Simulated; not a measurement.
# Simulated STM of Ta(100)-(3x1) missing row

What would an STM show on Ta(100)-(3x1) missing row at several biases?

Calculated with an electronic-structure code; plane-wave DFT, PBE, built-in PAW, in the first sound run; inputs show where later runs differ.

## (1) The structure

The cell holds 14 atoms: 14 Ta. Its edges and angles: a = 9.930 Å, b = 3.310 Å, c = 23.620 Å, α = 90.0°, β = 90.0°, γ = 90.0°. Vacuum lies along c.

## (2) Relaxing the slab

The structure is relaxed first, because levels and dipoles at a surface follow the positions of the outer atoms.

Contents of input.yaml:

```yaml
crystal:
  lattice:
    - [9.93, 0.0, 0.0]
    - [0.0, 3.31, 0.0]
    - [0.0, 0.0, 23.62]
  atoms:
    - { symbol: Ta, position: [0.0, 0.0, 0.3598645216] }
    - { symbol: Ta, position: [0.33333333, 0.0, 0.3598645216] }
    - { symbol: Ta, position: [0.66666667, 0.0, 0.3598645216] }
    - { symbol: Ta, position: [0.16666667, 0.5, 0.4299322608] }
    - { symbol: Ta, position: [0.5, 0.5, 0.4299322608] }
    - { symbol: Ta, position: [0.83333333, 0.5, 0.4299322608] }
    - { symbol: Ta, position: [0.0, 0.0, 0.5] }
    - { symbol: Ta, position: [0.33333333, 0.0, 0.5] }
    - { symbol: Ta, position: [0.66666667, 0.0, 0.5] }
    - { symbol: Ta, position: [0.16666667, 0.5, 0.5700677392] }
    - { symbol: Ta, position: [0.5, 0.5, 0.5700677392] }
    - { symbol: Ta, position: [0.83333333, 0.5, 0.5700677392] }
    - { symbol: Ta, position: [0.0, 0.0, 0.6401354784] }
    - { symbol: Ta, position: [0.33333333, 0.0, 0.6401354784] }
kpoints:
  mp_grid: { grid: [3, 8, 1] }
hamiltonian:
  xc: pbe
scf:
  occupations: { method: fermi_dirac, width: 0.1 }
  convergence: { dr2_threshold: 1.0e-08 }
efield:
  axis: 3
  dipole_correction: true
  ramp_position: 0.97
  ramp_width: 0.06
relax:
  f_tol: 0.015
  max_steps: 90
  constraints: [{ sites: [0, 1, 2, 3, 4, 5] }]
output:
  write_potential: true
  write_density: true
  volumetric_format: npy
```

Started as:

```console
$ dft run input.yaml --threads 4 --pin off --max-ram 6144MiB --backend cpu --events-out ev --progress --plain --runs-dir out
```

Numbers of over 12 decimals in the logs are rounded to 6 here.

The log of the run:

```text
Engine: dft, aarch64-unknown-linux-gnu
Pseudopotentials: kind: paw
Pseudopotential: Ta, paw, valence charge 13, recommended cutoff 420 eV (normal), Ta.paw
Functional definition: PBE
  parameter kappa = 0.804
  parameter beta = 0.066725
  exchange = pbe_x(kappa = kappa, mu = beta*pi^2/3)
  correlation = pbe_c(beta = beta)
Crystal: 14 atoms, lattice volume = 776.349 Å³
Basis set: ecut = 420 eV, 15221 PW (Γ), exchange–correlation on 144×48×320 points (8 copies of the dense FFT grid, shifted against one another)
Bands: 110, of which v1, the nominal top of the filled ones, is band 91 counted from 1 (90 counted from 0)
Symmetry: 4 space group operations
Space group: Pmm2 (ITA 25), of the structure as read, at distance tolerance 9.2e-5 Å
k-points: 10 of 24
Non-local potential: Ta, projectors of the file, l = 0: 3, l = 1: 2, l = 2: 2, l = 3: 1
PAW form: soft (Blöchl's): semilocal exchange-correlation on the pseudo side does not see the compensation charge
PAW one-centre angular grid: Ta, 590 points (default); XC on 64 Gauss nodes
Initial density: superposition of atomic densities (neutral atoms: chi_scale 0, normalization atom), corrected by the library's trained network
Initial wavefunctions: pseudopotential atomic-orbital guess
Functional: x = pbe(κ = 0.804, μ = 0.219515), c = pbe(β = 0.066725)
SCF iter   1: F=—  HF=-139040.165810 eV  |F-HF|=—  |Δ(HF+E_count)|=         —  Δρ=7.22e-3  dr2=5.90e0  ethr=1.77e-3  p=0.013 e·Å  D=3.14e-3 V/Å  ΔV_dip=-0.07 eV  dr2_dipole=1.07e0  V_vac-E_F(+/−)=4.04/4.11 eV  ⟨swp⟩=11.9  Hψ=5365  notcnv=0
efield: sawtooth ramp at fractional position 0.9700 (set: `efield.ramp_position`, or a place that a band, a saddle search or an elastic batch's reference lends), width 0.0600; the density the first Hamiltonian is built on has a dipole p = 0.013 e·Å; the dipole correction subtracts the counter field D = 3.14e-3 V/Å, which shifts the + side's vacuum level by -0.07 eV against the − side's; the planar-averaged density in the ramp window peaks in size at 4.1e-5 e/Å³
preconditioner: auto → LDOS  [metal: Δε(μ)=0.022 eV  Ē_g=3.314 eV  σ=0.100 eV  W_gap=0.05  n_scr=120 (ndim 8)  ℏωp=11.2 eV  f_vac=0.563  D(μ)=15.54/eV (n_scr^D=66)  β→1.0]
SCF iter   2: F=—  HF=-139039.992851 eV  |F-HF|=—  |Δ(HF+E_count)|=   1.73e-1  Δρ=3.95e-3  dr2=1.23e0  ethr=1.77e-3  p=0.019 e·Å  D=4.47e-3 V/Å  ΔV_dip=-0.11 eV  dr2_dipole=1.84e-1  V_vac-E_F(+/−)=3.80/3.90 eV  ⟨swp⟩=3.1  Hψ=1607  notcnv=0
SCF iter   3: F=—  HF=-139039.946251 eV  |F-HF|=—  |Δ(HF+E_count)|=   4.66e-2  Δρ=7.24e-4  dr2=2.70e-2  ethr=6.77e-4  p=0.031 e·Å  D=7.26e-3 V/Å  ΔV_dip=-0.17 eV  dr2_dipole=3.09e-3  V_vac-E_F(+/−)=3.79/3.96 eV  ⟨swp⟩=1.9  Hψ=1413  notcnv=0
SCF iter   4: F=—  HF=-139039.946522 eV  |F-HF|=—  |Δ(HF+E_count)|=   2.70e-4  Δρ=2.24e-4  dr2=1.02e-3  ethr=1.48e-5  p=0.040 e·Å  D=9.33e-3 V/Å  ΔV_dip=-0.22 eV  dr2_dipole=9.31e-5  V_vac-E_F(+/−)=3.74/3.96 eV  ⟨swp⟩=2.2  Hψ=1443  notcnv=0
SCF iter   5: F=—  HF=-139039.946687 eV  |F-HF|=—  |Δ(HF+E_count)|=   1.65e-4  Δρ=8.64e-5  dr2=1.73e-4  ethr=5.62e-7  p=0.046 e·Å  D=1.07e-2 V/Å  ΔV_dip=-0.25 eV  dr2_dipole=1.55e-5  V_vac-E_F(+/−)=3.71/3.96 eV  ⟨swp⟩=3.3  Hψ=2147  notcnv=0
SCF iter   6: F=—  HF=-139039.946700 eV  |F-HF|=—  |Δ(HF+E_count)|=   1.33e-5  Δρ=2.89e-5  dr2=1.90e-5  ethr=9.50e-8  p=0.048 e·Å  D=1.12e-2 V/Å  ΔV_dip=-0.27 eV  dr2_dipole=7.61e-7  V_vac-E_F(+/−)=3.70/3.97 eV  ⟨swp⟩=2.3  Hψ=1701  notcnv=0
SCF iter   7: F=—  HF=-139039.946703 eV  |F-HF|=—  |Δ(HF+E_count)|=   2.86e-6  Δρ=8.42e-6  dr2=1.60e-6  ethr=1.04e-8  p=0.049 e·Å  D=1.15e-2 V/Å  ΔV_dip=-0.27 eV  dr2_dipole=5.32e-9  V_vac-E_F(+/−)=3.70/3.97 eV  ⟨swp⟩=2.8  Hψ=1971  notcnv=0
SCF iter   8: F=—  HF=-139039.946971 eV  |F-HF|=—  |Δ(HF+E_count)|=   2.68e-4  Δρ=3.40e-6  dr2=3.43e-7  ethr=8.82e-10  p=0.050 e·Å  D=1.16e-2 V/Å  ΔV_dip=-0.27 eV  dr2_dipole=4.77e-8  V_vac-E_F(+/−)=3.70/3.97 eV  ⟨swp⟩=2.2  Hψ=1619  notcnv=0
SCF iter   9: F=—  HF=-139039.946971 eV  |F-HF|=—  |Δ(HF+E_count)|=   1.88e-7  Δρ=1.09e-6  dr2=2.84e-8  ethr=1.88e-10  p=0.050 e·Å  D=1.16e-2 V/Å  ΔV_dip=-0.27 eV  dr2_dipole=2.12e-10  V_vac-E_F(+/−)=3.70/3.97 eV  ⟨swp⟩=2.0  Hψ=1475  notcnv=0
SCF iter  10: F=-139039.946971 eV  HF=-139039.946971 eV  |F-HF|=1.37e-9  |Δ(HF+E_count)|=   1.92e-8  Δρ=3.17e-7  dr2=2.27e-9  ethr=5.49e-12  p=0.050 e·Å  D=1.16e-2 V/Å  ΔV_dip=-0.27 eV  dr2_dipole=2.59e-10  V_vac-E_F(+/−)=3.70/3.97 eV  ⟨swp⟩=11.2  Hψ=7860  notcnv=0
SCF 1 converged in 10 iterations: F = -139039.946971 eV  dr2 = 2.27e-9
  greatest PAW one-centre occupation: 0.999 electrons in one spin orbital (limit 2), on the Ta atom at site 8 (counted from 0), in its partial waves of l = 0
relax step   1: F+E_penalty+E_count = -139039.94697108 eV  Δ(F+E_penalty+E_count) = +0.000e0 eV  max|allowed force component| = 1.445e0 eV/Å  Δτ_max = 0.0000 Å  (10 SCF iters, accepted)
Initial density: handed on by an earlier stage of this run
Initial wavefunctions: those handed on with the density
iter 1 solved again at ethr=2.38e-3 eV; its pass at ethr=3.10e-3 eV (dr2=4.32e0 eV) is discarded
SCF iter   1: F=—  HF=-139040.559953 eV  |F-HF|=—  |Δ(HF+E_count)|=         —  Δρ=1.02e-2  dr2=5.56e0  ethr=2.38e-3  p=0.050 e·Å  D=1.16e-2 V/Å  ΔV_dip=-0.27 eV  dr2_dipole=8.01e-1  V_vac-E_F(+/−)=3.75/4.02 eV  ⟨swp⟩=1.0  Hψ=3781  notcnv=0
efield: sawtooth ramp at fractional position 0.9700 (set: `efield.ramp_position`, or a place that a band, a saddle search or an elastic batch's reference lends), width 0.0600; the density the first Hamiltonian is built on has a dipole p = 0.050 e·Å; the dipole correction subtracts the counter field D = 1.16e-2 V/Å, which shifts the + side's vacuum level by -0.27 eV against the − side's; the planar-averaged density in the ramp window peaks in size at 2.8e-6 e/Å³
preconditioner: auto → LDOS  [metal: Δε(μ)=0.034 eV  Ē_g=3.351 eV  σ=0.100 eV  W_gap=0.08  n_scr=120 (ndim 8)  ℏωp=11.2 eV  f_vac=0.569  D(μ)=14.68/eV (n_scr^D=60)  β→1.0]
SCF iter   2: F=—  HF=-139040.271488 eV  |F-HF|=—  |Δ(HF+E_count)|=   2.88e-1  Δρ=4.12e-3  dr2=3.88e-1  ethr=2.38e-3  p=0.060 e·Å  D=1.39e-2 V/Å  ΔV_dip=-0.33 eV  dr2_dipole=2.46e-2  V_vac-E_F(+/−)=3.66/3.99 eV  ⟨swp⟩=3.7  Hψ=1685  notcnv=0
SCF iter   3: F=—  HF=-139040.234689 eV  |F-HF|=—  |Δ(HF+E_count)|=   3.68e-2  Δρ=1.44e-3  dr2=6.88e-2  ethr=2.13e-4  p=0.042 e·Å  D=9.70e-3 V/Å  ΔV_dip=-0.23 eV  dr2_dipole=6.96e-6  V_vac-E_F(+/−)=3.76/3.99 eV  ⟨swp⟩=3.0  Hψ=2158  notcnv=0
[...]
SCF iter  10: F=-139040.315230 eV  HF=-139040.315230 eV  |F-HF|=2.76e-9  |Δ(HF+E_count)|=   4.09e-8  Δρ=5.41e-7  dr2=6.55e-9  ethr=5.49e-12  p=0.031 e·Å  D=7.27e-3 V/Å  ΔV_dip=-0.17 eV  dr2_dipole=1.37e-9  V_vac-E_F(+/−)=3.81/3.98 eV  ⟨swp⟩=11.1  Hψ=8167  notcnv=0
SCF 3 converged in 10 iterations: F = -139040.315230 eV  dr2 = 6.55e-9
relax step   3: F+E_penalty+E_count = -139040.31523003 eV  Δ(F+E_penalty+E_count) = -8.784e-2 eV  max|allowed force component| = 3.548e-1 eV/Å  Δτ_max = 0.1942 Å  (10 SCF iters, accepted)
[...]
relax step   4: F+E_penalty+E_count = -139040.33050034 eV  Δ(F+E_penalty+E_count) = -1.527e-2 eV  max|allowed force component| = 5.940e-2 eV/Å  Δτ_max = 0.0577 Å  (9 SCF iters, accepted)
SCF iter   1: F=—  HF=-139040.331429 eV  |F-HF|=—  |Δ(HF+E_count)|=         —  Δρ=5.49e-4  dr2=9.49e-3  ethr=1.75e-4  p=0.034 e·Å  D=7.82e-3 V/Å  ΔV_dip=-0.18 eV  dr2_dipole=1.35e-3  V_vac-E_F(+/−)=3.80/3.98 eV  ⟨swp⟩=2.0  Hψ=1539  notcnv=0
efield: sawtooth ramp at fractional position 0.9700 (set: `efield.ramp_position`, or a place that a band, a saddle search or an elastic batch's reference lends), width 0.0600; the density the first Hamiltonian is built on has a dipole p = 0.034 e·Å; the dipole correction subtracts the counter field D = 7.82e-3 V/Å, which shifts the + side's vacuum level by -0.18 eV against the − side's; the planar-averaged density in the ramp window peaks in size at 2.1e-6 e/Å³
preconditioner: auto → LDOS  [metal: Δε(μ)=0.025 eV  Ē_g=3.337 eV  σ=0.100 eV  W_gap=0.06  n_scr=120 (ndim 8)  ℏωp=11.2 eV  f_vac=0.569  D(μ)=15.69/eV (n_scr^D=66)  β→1.0]
SCF iter   2: F=—  HF=-139040.331179 eV  |F-HF|=—  |Δ(HF+E_count)|=   2.50e-4  Δρ=1.99e-4  dr2=1.34e-3  ethr=5.21e-6  p=0.034 e·Å  D=7.94e-3 V/Å  ΔV_dip=-0.19 eV  dr2_dipole=6.22e-5  V_vac-E_F(+/−)=3.79/3.98 eV  ⟨swp⟩=2.0  Hψ=1583  notcnv=0
SCF iter   3: F=—  HF=-139040.331122 eV  |F-HF|=—  |Δ(HF+E_count)|=   5.70e-5  Δρ=6.80e-5  dr2=1.59e-4  ethr=7.39e-7  p=0.033 e·Å  D=7.62e-3 V/Å  ΔV_dip=-0.18 eV  dr2_dipole=8.44e-6  V_vac-E_F(+/−)=3.80/3.98 eV  ⟨swp⟩=2.2  Hψ=1612  notcnv=0
SCF iter   4: F=—  HF=-139040.331118 eV  |F-HF|=—  |Δ(HF+E_count)|=   3.61e-6  Δρ=1.56e-5  dr2=4.70e-6  ethr=8.75e-8  p=0.032 e·Å  D=7.55e-3 V/Å  ΔV_dip=-0.18 eV  dr2_dipole=5.12e-7  V_vac-E_F(+/−)=3.80/3.98 eV  ⟨swp⟩=2.5  Hψ=1843  notcnv=0
SCF iter   5: F=—  HF=-139040.331380 eV  |F-HF|=—  |Δ(HF+E_count)|=   2.62e-4  Δρ=5.45e-6  dr2=8.87e-7  ethr=2.58e-9  p=0.032 e·Å  D=7.48e-3 V/Å  ΔV_dip=-0.18 eV  dr2_dipole=1.72e-8  V_vac-E_F(+/−)=3.80/3.98 eV  ⟨swp⟩=2.4  Hψ=1914  notcnv=0
SCF iter   6: F=—  HF=-139040.331380 eV  |F-HF|=—  |Δ(HF+E_count)|=   1.37e-7  Δρ=2.20e-6  dr2=1.37e-7  ethr=4.88e-10  p=0.032 e·Å  D=7.43e-3 V/Å  ΔV_dip=-0.18 eV  dr2_dipole=1.38e-8  V_vac-E_F(+/−)=3.80/3.98 eV  ⟨swp⟩=2.1  Hψ=1564  notcnv=0
SCF iter   7: F=-139040.331380 eV  HF=-139040.331380 eV  |F-HF|=2.30e-8  |Δ(HF+E_count)|=   1.93e-8  Δρ=7.66e-7  dr2=8.70e-9  ethr=5.49e-12  p=0.032 e·Å  D=7.41e-3 V/Å  ΔV_dip=-0.18 eV  dr2_dipole=3.26e-10  V_vac-E_F(+/−)=3.80/3.98 eV  ⟨swp⟩=9.8  Hψ=8791  notcnv=0
SCF 5 converged in 7 iterations: F = -139040.331380 eV  dr2 = 8.70e-9
relax step   5: F+E_penalty+E_count = -139040.33138015 eV  Δ(F+E_penalty+E_count) = -8.798e-4 eV  max|allowed force component| = 1.051e-2 eV/Å  Δτ_max = 0.0130 Å  (7 SCF iters, accepted)
NSCF: frozen V_eff on 10 k-points
the band table was solved once a step of the walk had ended and its energy, with any forces and stress, was formed, with the checks that follow a solve (5091 applications of the Hamiltonian). They found nothing against the state; the energy, forces and stress were not computed again (output.eigenvalues in the input reference)
WARN: The output density's exchange-correlation potential varies sharply where the density is thin. Do not read a vacuum level from v_tot or v_xc, or from such a field of the output density. On a cell that repeats whose density bears no net charge and no dipole along the vacuum's axis use v_es (v_loc + v_h of the components); under efield.dipole_correction with no amplitude use v_es + v_field, which holds any externa [...]
SCF converged after 7 iterations
Free energy (F): -139040.331380 eV
Harris-Foulkes:  -139040.331380 eV  (|F-HF|=2.30e-8)
Internal energy: -139039.799916 eV  (E = F + TS)
E sigma→0 (E₀):  -139040.065648 eV
Entropy (-TS):   -0.531464 eV (-37.962 meV/atom)
Fermi energy:    3.665990 eV
Dipole field:    D = 0.007397 V/Å  (p = 0.031738 e·Å, saw-weighted, corrected)
Work function:   Φ+ = 3.8043 eV   Φ− = 3.9790 eV
Levels:          The Fermi level and band energies are counted from a zero that moves with the ramp; work functions are not
--- Per-component energies (eV) ---
  E_band       = -4234.114263
  E_kinetic    = 5090.563856
  E_local      = -170926.929286  (includes V_loc(G=0)·N_el)
  E_nonlocal   = 206.381314
  E_hartree    = 82900.937429
  E_xc         = -3039.442458
  E_vxc        = -2831.167608  (∫ρ·V_xc dr)
  E_paw        = -117548.779057  (= ΣΔE_a)
  E_vpaw       = -1575.208525  (= ΣTr[D̂ρ^β])
  E_aug_tail   = 0.002051  (compensation charges beyond the density's cutoff)
  E_efield     = 0.000117  (sawtooth field / dipole correction)
  E_vefield    = 0.349388  (∫n·V_field dr)
  E_ewald      = 64277.466117
  E_smearing   = -0.531464  (= −TS)
  E_closure    = -0.000000  (closes the sum)
  Σ components = -139040.331380   (vs F -139040.331380, Δ=0.00e0)
--- Forces (eV/Å), atoms counted from 1 ---
  atom   1  Ta    -0.02295472     0.00000000     1.32247407
  atom   2  Ta     0.02295472     0.00000000     1.32247407
  atom   3  Ta     0.00000000     0.00000000     1.29415960
  atom   4  Ta     0.00000000     0.00000000    -1.51457214
  atom   5  Ta     0.13558063     0.00000000    -1.21058084
  atom   6  Ta    -0.13558063     0.00000000    -1.21058084
  atom   7  Ta    -0.01051305     0.00000000     0.00232997
  atom   8  Ta     0.01051305     0.00000000     0.00232997
  atom   9  Ta     0.00000000     0.00000000    -0.00198096
  atom  10  Ta     0.00000000     0.00000000     0.00692309
  atom  11  Ta     0.00545695     0.00000000    -0.00792100
  atom  12  Ta    -0.00545695     0.00000000    -0.00792100
  atom  13  Ta     0.00886936     0.00000000     0.00141782
  atom  14  Ta    -0.00886936     0.00000000     0.00141782
  max |Σ_I F_I| component: 3.04e-5 eV/Å
--- Band table (eV; the first three rows and the last of 10) ---
  k-point 0: bands = [... 87 lower, 3.5761, 3.7723, 3.8756, 3.8792, 4.0139, 4.0391, 4.1202, 4.1365, ... 15 higher]
  k-point 1: bands = [... 87 lower, 3.4939, 3.6051, 3.6464, 3.8336, 3.8573, 3.8953, 3.9182, 4.0025, ... 15 higher]
  k-point 2: bands = [... 87 lower, 2.9606, 3.1877, 3.3878, 3.4406, 3.5435, 3.5936, 3.7814, 3.9943, ... 15 higher]
  k-point 9: bands = [... 87 lower, 3.2941, 3.4463, 3.5159, 3.5781, 3.8138, 3.9439, 3.9793, 4.2277, ... 15 higher]
--- Relaxed structure (5 steps of the walk, 5 accepted, 0 SCFs on fresh bases) ---
  F+E_penalty+E_count = -139040.33138015 eV   max|allowed force component| = 1.051e-2 eV/Å
  atoms:
    - { symbol: Ta, position: [1.6666666697544891e-9, 0.0, 0.359865] }
    - { symbol: Ta, position: [0.333333, 0.0, 0.359865] }
    - { symbol: Ta, position: [0.666667, 0.0, 0.359865] }
    - { symbol: Ta, position: [0.166667, 0.5, 0.429932] }
    - { symbol: Ta, position: [0.500000, 0.5, 0.429932] }
    - { symbol: Ta, position: [0.833333, 0.5, 0.429932] }
    - { symbol: Ta, position: [-0.00294659, 0.0, 0.499341] }
    - { symbol: Ta, position: [0.336280, 0.0, 0.499341] }
    - { symbol: Ta, position: [0.666667, 0.0, 0.501124] }
    - { symbol: Ta, position: [0.166667, 0.5, 0.566825] }
    - { symbol: Ta, position: [0.501093, 0.5, 0.573734] }
    - { symbol: Ta, position: [0.832240, 0.5, 0.573734] }
    - { symbol: Ta, position: [0.00933511, 0.0, 0.631399] }
    - { symbol: Ta, position: [0.323998, 0.0, 0.631399] }
```

Wall time 2.2 min (4 threads of Arm Neoverse V1, shared host); peak memory 2 GiB.

Step by step:

```csv
step,energy less that of the first step (eV),largest force component (eV/Å)
1,0.0000,1.4447
2,-0.2804,1.5067
3,-0.3683,0.3548
4,-0.3835,0.0594
5,-0.3844,0.0105
```

Forces are held to the 4 operations that the run works with; a distortion that breaks them can't arise in this run.

The atoms that moved most (Å):

```csv
atom,dx,dy,dz,length
Ta13,0.093,0.000,-0.206,0.226
Ta14,-0.093,0.000,-0.206,0.226
Ta11,0.011,0.000,0.087,0.087
Ta12,-0.011,0.000,0.087,0.087
Ta10,0.000,0.000,-0.077,0.077
Ta8,0.029,0.000,-0.016,0.033
Ta7,-0.029,0.000,-0.016,0.033
Ta9,0.000,0.000,0.027,0.027
```

This step gave:

```
energy at zero smearing        : -139040.0656 eV
work function, upper face      : 3.804 eV
work function, lower face      : 3.979 eV
dipole along the normal        : 0.03174 e·Å
step between the vacuum levels : -0.1747 eV
```

The relaxation took 5 steps and lowered the energy by 0.38 eV; the largest force on the free atoms ends at 0.011 eV/Å.

The work function of the upper face is 3.80 eV.

[end of part 1 of 3]

[Logs are printed without paths, hosts, clocks, repeated set-up lines and the standing remarks that a program may print on its own settings, such as how far it seeks lower states.]

[Hosts, paths, dates, database ids (printed as entryN), source tags and the programs' standing remarks are cut or masked in the printed files.]
